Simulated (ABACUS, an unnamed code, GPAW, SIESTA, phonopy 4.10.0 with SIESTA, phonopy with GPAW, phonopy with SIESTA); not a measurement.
# Mg3SiS (Pm-3m): modes at Γ in several programs, part 2 of 2

Wanted: relaxed cell and Γ modes of Mg3SiS (Pm-3m), from more than one program.

GPAW 26.7.0; DFT PBE, scalar-relativistic, plane waves, GPAW PAW setups (first level; the others are named where they enter).

So far. Step 2 (A probe with smearing): No gap opens on this mesh, so smearing is kept; the start stands at -7.6 GPa. Step 6 (From forces to phonons, GPAW PBE (own cell)): The lowest optical mode at Γ is imaginary, 173i cm⁻¹.

The structure was built from a prototype and need not be the compound's stable phase.

## 7. Displaced cells, SIESTA PBE DZP

Strictly confined atomic orbitals (DZP) keep the basis small; forces then carry an error of the basis and a ripple from the real-space grid.

This step: DFT PBE, numerical atomic orbitals (DZP), PseudoDojo norm-conserving pseudopotentials converted to PSML (SIESTA 5.4.2).

Input file forces.py:

```python
import os
import numpy as np
from ase.io import read, write
from ase.units import Rydberg
from ase.calculators.siesta import Siesta
from ase.calculators.siesta.parameters import Species
from glob import glob

def calculator(label):
    return Siesta(label='siesta', directory=label, command='mpirun -n 2 siesta < PREFIX.fdf > PREFIX.out', xc='PBE', basis_set='DZP',
                  energy_shift=0.02 * Rydberg, mesh_cutoff=800 * Rydberg, spin='non-polarized', pseudo_path=os.path.abspath('pseudo'), symlink_pseudos=True,
                  species=[Species(symbol=e, basis_set='DZP', pseudopotential=e + '.psml') for e in ['Si', 'S', 'Mg']],
                  fdf_arguments={'kgrid.MonkhorstPack': ['8 0 0 0.0', '0 8 0 0.0', '0 0 8 0.0'], 'SCF.DM.Tolerance': 1e-6, 'MaxSCFIterations': 200, 'SCF.MustConverge': True,
                                 'ElectronicTemperature': '0.1 eV', 'SCF.Mixer.Weight': 0.2, 'SCF.Mixer.History': 8, 'Diag.ParallelOverK': True,
                                 'Grid.CellSampling': ['0.5 0.5 0.0', '0.5 0.0 0.5', '0.0 0.5 0.5']})

forces = []
for name in sorted(glob('POSCAR-*')):
    atoms = read(name, format='vasp')
    atoms.calc = calculator(name.replace('POSCAR', 'disp'))
    forces.append(atoms.get_forces())
    print(name, 'energy', round(atoms.get_potential_energy(), 6), 'eV  largest force', round(float(abs(forces[-1]).max()), 5), 'eV/A', flush=True)
np.save('forces.npy', np.array(forces))
```

Input file POSCAR:

```
Si S  Mg
 1.0000000000000000
     4.7370824999999996    0.0000000000000000    0.0000000000000000
     0.0000000000000000    4.7370824999999996    0.0000000000000000
     0.0000000000000000    0.0000000000000000    4.7370824999999996
 Si  S   Mg 
   1   1   3
Direct
  0.0000000000000000  0.0000000000000000  0.0000000000000000
  0.5000000000000000  0.5000000000000000  0.5000000000000000
  0.5000000000000000  0.5000000000000000  0.0000000000000000
  0.5000000000000000  0.0000000000000000  0.5000000000000000
  0.0000000000000000  0.5000000000000000  0.5000000000000000
```

Input file displace.py:

```python
import phonopy
from phonopy.interface.calculator import read_crystal_structure, write_supercells_with_displacements

cell, info = read_crystal_structure('POSCAR', interface_mode='vasp')
ph = phonopy.Phonopy(cell, supercell_matrix=[1, 1, 1], primitive_matrix='P')
ph.generate_displacements(distance=0.02)
write_supercells_with_displacements('vasp', ph.supercell, ph.supercells_with_displacements)
ph.save('phonopy_disp.yaml')
print(len(ph.supercells_with_displacements), 'displaced supercells of', len(ph.supercell), 'atoms')
```

Started as:

```sh
$ python displace.py
$ python forces.py
```

The log of the run:

```text
POSCAR-001 energy -5258.920895 eV  largest force 0.02687 eV/A
POSCAR-002 energy -5258.918734 eV  largest force 0.25271 eV/A
POSCAR-003 energy -5258.919544 eV  largest force 0.21656 eV/A
```

Numbers from this step:

| Quantity | Value |
| --- | --- |
| net force left over, by displaced cell | 4.80e-4, 2.50e-4, 7.00e-5 eV/Å |

The largest force components lie between 0.027 and 0.25 eV/Å.

## 8. From forces to phonons, SIESTA PBE DZP

Input file phonons.py:

```python
import numpy as np
import phonopy

ph = phonopy.load('phonopy_disp.yaml', produce_fc=False, is_nac=False)
f = np.load('forces.npy')
ph.forces = f - f.mean(axis=1, keepdims=True)
ph.produce_force_constants()
ph.symmetrize_force_constants()
ph.run_qpoints([[0, 0, 0]])
print('THz', np.round(ph.qpoints.frequencies[0], 3))
ph.set_irreps([0, 0, 0], degeneracy_tolerance=0.05)
ph.show_irreps()
```

Started as:

```sh
$ python phonons.py
```

The log of the run:

```text
THz [-4.904 -4.904 -4.904 -3.475 -3.475 -3.475  0.     0.     0.     4.162
  4.162  4.162 15.407 15.407 15.407]

-------------------------------
  Irreducible representations
-------------------------------
q-point: [0. 0. 0.]
Point group: m-3m
Point group at q-point: m-3m

Original rotation matrices:

     1         2         3         4         5         6
 --------  --------  --------  --------  --------  --------
  1  0  0  -1  0  0   0 -1  0   0  1  0  -1  0  0   1  0  0
  0  1  0   0 -1  0   1  0  0  -1  0  0   0 -1  0   0  1  0
  0  0  1   0  0 -1   0  0  1   0  0 -1   0  0  1   0  0 -1

     7         8         9        10        11        12
 --------  --------  --------  --------  --------  --------
  0  1  0   0 -1  0   1  0  0  -1  0  0   0 -1  0   0  1  0
 -1  0  0   1  0  0   0 -1  0   0  1  0  -1  0  0   1  0  0
  0  0  1   0  0 -1   0  0 -1   0  0  1   0  0 -1   0  0  1

    13        14        15        16        17        18
 --------  --------  --------  --------  --------  --------
 -1  0  0   1  0  0   0  1  0   0 -1  0   0  0  1   0  0 -1
  0  1  0   0 -1  0   1  0  0  -1  0  0   1  0  0  -1  0  0
  0  0 -1   0  0  1   0  0 -1   0  0  1   0  1  0   0 -1  0

    19        20        21        22        23        24
 --------  --------  --------  --------  --------  --------
  0  0  1   0  0 -1   0  0  1   0  0 -1   0  0  1   0  0 -1
  0 -1  0   0  1  0  -1  0  0   1  0  0   0  1  0   0 -1  0
  1  0  0  -1  0  0   0 -1  0   0  1  0  -1  0  0   1  0  0

    25        26        27        28        29        30
 --------  --------  --------  --------  --------  --------
  0  0 -1   0  0  1   0  0 -1   0  0  1   0  0 -1   0  0  1
  1  0  0  -1  0  0   0 -1  0   0  1  0  -1  0  0   1  0  0
  0 -1  0   0  1  0  -1  0  0   1  0  0   0  1  0   0 -1  0

    31        32        33        34        35        36
 --------  --------  --------  --------  --------  --------
  0  0 -1   0  0  1   0  1  0   0 -1  0   1  0  0  -1  0  0
[...]
37        38        39        40        41        42
 --------  --------  --------  --------  --------  --------
[...]
43        44        45        46        47        48
 --------  --------  --------  --------  --------  --------
[...]
Transformation matrix:

 1.000  0.000  0.000
 0.000  1.000  0.000
 0.000  0.000  1.000

Rotation matrices after transformation matrix:

     E         i        C4        S4       C4^2       sgh
 --------  --------  --------  --------  --------  --------
[...]
C4        S4       C4^2       sgh       C2        sgd
 --------  --------  --------  --------  --------  --------
[...]
C4^2       sgh       C2        sgd       C3        S6
 --------  --------  --------  --------  --------  --------
[...]
C2        sgd       C3        S6        C4        S4
 --------  --------  --------  --------  --------  --------
[...]
C3        S6        C2        sgd       C3        S6
 --------  --------  --------  --------  --------  --------
[...]
C4        S4        C3        S6        C4        S4
 --------  --------  --------  --------  --------  --------
[...]
0  1  0   0 -1  0   0  0  1   0  0 -1   0  0  1   0  0 -1
  1  0  0  -1  0  0   1  0  0  -1  0  0   0 -1  0   0  1  0

    C3        S6        C2        sgd       C3        S6
 --------  --------  --------  --------  --------  --------
  0 -1  0   0  1  0  -1  0  0   1  0  0   0 -1  0   0  1  0
  0  0  1   0  0 -1   0  0  1   0  0 -1   0  0 -1   0  0  1
 -1  0  0   1  0  0   0  1  0   0 -1  0   1  0  0  -1  0  0

    C2        sgd       C3        S6        C4        S4
 --------  --------  --------  --------  --------  --------
 -1  0  0   1  0  0   0  1  0   0 -1  0   1  0  0  -1  0  0
  0  0 -1   0  0  1   0  0 -1   0  0  1   0  0 -1   0  0  1
  0 -1  0   0  1  0  -1  0  0   1  0  0   0  1  0   0 -1  0

Character table:

  1 (  -4.904): T1u
    ( 3,   0.0) ( 3, 180.0) ( 1,   0.0) ( 1, 180.0) ( 1, 180.0) ( 1,   0.0)
    ( 1,   0.0) ( 1, 180.0) ( 1, 180.0) ( 1,   0.0) ( 1, 180.0) ( 1,   0.0)
    ( 1, 180.0) ( 1,   0.0) ( 1, 180.0) ( 1,   0.0) ( 0,   0.0) ( 0,   0.0)
    ( 1, 180.0) ( 1,   0.0) ( 0,   0.0) ( 0,   0.0) ( 1,   0.0) ( 1, 180.0)
    ( 0,   0.0) ( 0,   0.0) ( 1, 180.0) ( 1,   0.0) ( 0,   0.0) ( 0,   0.0)
    ( 1,   0.0) ( 1, 180.0) ( 0,   0.0) ( 0,   0.0) ( 1,   0.0) ( 1, 180.0)
    ( 0,   0.0) ( 0,   0.0) ( 1, 180.0) ( 1,   0.0) ( 0,   0.0) ( 0,   0.0)
    ( 1, 180.0) ( 1,   0.0) ( 0,   0.0) ( 0,   0.0) ( 1,   0.0) ( 1, 180.0)

  4 (  -3.475): T2u
    ( 3,   0.0) ( 3, 180.0) ( 1, 180.0) ( 1,   0.0) ( 1, 180.0) ( 1,   0.0)
    ( 1, 180.0) ( 1,   0.0) ( 1, 180.0) ( 1,   0.0) ( 1,   0.0) ( 1, 180.0)
    ( 1, 180.0) ( 1,   0.0) ( 1,   0.0) ( 1, 180.0) ( 0,   0.0) ( 0,   0.0)
    ( 1,   0.0) ( 1, 180.0) ( 0,   0.0) ( 0,   0.0) ( 1, 180.0) ( 1,   0.0)
    ( 0,   0.0) ( 0,   0.0) ( 1,   0.0) ( 1, 180.0) ( 0,   0.0) ( 0,   0.0)
    ( 1, 180.0) ( 1,   0.0) ( 0,   0.0) ( 0,   0.0) ( 1, 180.0) ( 1,   0.0)
    ( 0,   0.0) ( 0,   0.0) ( 1,   0.0) ( 1, 180.0) ( 0,   0.0) ( 0,   0.0)
    ( 1,   0.0) ( 1, 180.0) ( 0,   0.0) ( 0,   0.0) ( 1, 180.0) ( 1,   0.0)

  7 (  -0.000): T1u
[...]
10 (   4.162): T1u
[...]
13 (  15.407): T1u
    ( 3,   0.0) ( 3, 180.0) ( 1,   0.0) ( 1, 180.0) ( 1, 180.0) ( 1,   0.0)
    ( 1,   0.0) ( 1, 180.0) ( 1, 180.0) ( 1,   0.0) ( 1, 180.0) ( 1,   0.0)
    ( 1, 180.0) ( 1,   0.0) ( 1, 180.0) ( 1,   0.0) ( 0,   0.0) ( 0,   0.0)
    ( 1, 180.0) ( 1,   0.0) ( 0,   0.0) ( 0,   0.0) ( 1,   0.0) ( 1, 180.0)
    ( 0,   0.0) ( 0,   0.0) ( 1, 180.0) ( 1,   0.0) ( 0,   0.0) ( 0,   0.0)
    ( 1,   0.0) ( 1, 180.0) ( 0,   0.0) ( 0,   0.0) ( 1,   0.0) ( 1, 180.0)
    ( 0,   0.0) ( 0,   0.0) ( 1, 180.0) ( 1,   0.0) ( 0,   0.0) ( 0,   0.0)
    ( 1, 180.0) ( 1,   0.0) ( 0,   0.0) ( 0,   0.0) ( 1,   0.0) ( 1, 180.0)
```

Numbers from this step:

| Item | Value |
| --- | --- |
| highest optical zone-centre mode (no LO-TO term) | 513.9 cm⁻¹ |
| lowest optical zone-centre mode | -163.6 cm⁻¹ |

No LO-TO term; unit eigenvectors of the mass-weighted matrix. The modes at Γ (shares of kinetic energy by element, %) (negative means imaginary):

```
mode  frequency (cm⁻¹)  symmetry  Si %  S %  Mg %
   1            -163.6       T1u    23   13    64
   2            -163.6       T1u    23   13    64
   3            -163.6       T1u    23   13    64
   4            -115.9       T2u     0    0   100
   5            -115.9       T2u     0    0   100
   6            -115.9       T2u     0    0   100
   7               0.0       T1u    21   24    55
   8               0.0       T1u    21   24    55
   9               0.0       T1u    21   24    55
  10             138.8       T1u    56   28    16
  11             138.8       T1u    56   28    16
  12             138.8       T1u    56   28    16
  13             513.9       T1u     0   35    65
  14             513.9       T1u     0   35    65
  15             513.9       T1u     0   35    65
```

Displacements in mode 2 (-163.6 cm⁻¹), the largest set to 1:
```
Si1  0.00 -0.10 -0.80
S2   0.00 -0.07 -0.56
Mg3  0.00  0.13 -0.33
Mg4  0.00 -0.04  1.00
Mg5  0.00  0.13  1.00
```

Displacements in mode 5 (-115.9 cm⁻¹), the largest set to 1:
```
Si1  0.00  0.00  0.00
S2   0.00  0.00  0.00
Mg3  0.05 -0.15  0.00
Mg4 -0.05  0.00 -1.00
Mg5  0.00  0.15  1.00
```

The highest optical mode goes from 485 cm⁻¹ in the first level to 514 cm⁻¹ in the same cell.

## 9. Side by side: GPAW PBE 650 (own cell) and SIESTA PBE DZP

Both runs label their modes, so like is set beside like.

Worked out from the results:

```
root-mean-square difference : 20.31 cm⁻¹
largest difference          : 28.83 cm⁻¹
```

Optical modes, paired by symmetry label. Frequencies side by side, by row:

```
q (reciprocal lattice)  mode  GPAW PBE 650 (own cell) (cm⁻¹)  SIESTA PBE DZP (cm⁻¹)
                 0 0 0     1                          -173.1                 -163.6
                 0 0 0     2                          -173.1                 -163.6
                 0 0 0     3                          -173.1                 -163.6
                 0 0 0     4                          -136.4                 -115.9
                 0 0 0     5                          -136.4                 -115.9
                 0 0 0     6                          -136.4                 -115.9
                 0 0 0    10                           121.3                  138.8
                 0 0 0    11                           121.3                  138.8
                 0 0 0    12                           121.3                  138.8
                 0 0 0    13                           485.1                  513.9
                 0 0 0    14                           485.1                  513.9
                 0 0 0    15                           485.1                  513.9
```

The largest difference on the solved modes is 28.8 cm⁻¹, 5.9 % of the first level's highest frequency, on a mode that goes from 485 to 514 cm⁻¹.

## 10. The ladder

Results are set side by side.

Optical modes at the zone centre, no LO-TO term. Levels:

```
                  level  volume (Å³/atom)  highest (cm⁻¹)  median (cm⁻¹)  lowest optical (cm⁻¹)  imaginary modes
GPAW PBE 650 (own cell)             21.26           485.1           -7.6                 -173.1                6
         SIESTA PBE DZP             21.26           513.9           11.5                 -163.6                6
```

The highest mode spans 485.1 to 513.9 cm⁻¹ over the rows.

## 11. Results

| Quantity | Value |
| --- | --- |
| space group after relaxation | Pm-3m |
| highest and lowest optical mode, GPAW PBE 650 (own cell) | 485 and -173 cm⁻¹ |
| highest and lowest optical mode, SIESTA PBE DZP | 514 and -164 cm⁻¹ |
| highest optical zone-centre mode (no LO-TO term) (first level) | 485.1 cm⁻¹ |

In words: With GPAW PBE the optical modes of Mg3SiS at the zone centre run from 173i to 485 cm⁻¹, so the structure is a saddle point at this level. In the first level's cell, SIESTA PBE DZP misses GPAW PBE 650 by 4.2 % of its highest frequency (root mean square). Imaginary modes count as negative numbers here; near zero a small change of the force constants moves a frequency far, so these shares overstate differences in soft modes and another measure could rank the levels otherwise. No phonons were obtained from ABACUS PBE. Every level has imaginary modes at the zone centre, so this structure is a saddle point. These are harmonic frequencies at zero temperature: anharmonic shifts and linewidths and thermal expansion are left out. The functional closes or nearly closes the gap here, so the crystal was run with smearing as for a metal, whatever it is in nature. The structure is a hypothetical one, built on a prototype. The electrons are smeared by 0.1 eV in the forces, which acts like an electron temperature; in a metal or semimetal, modes can move by several per cent with it and with the k mesh.

[Host names and launcher messages were left out of these logs when they were recorded.]

[Logs are printed without paths, hosts, clocks, repeated set-up lines and the standing remarks that a program may print on its own settings, such as how far it seeks lower states.]

[Hosts, paths, dates, database ids (printed as entryN), source tags and the programs' standing remarks are cut or masked in the printed files.]
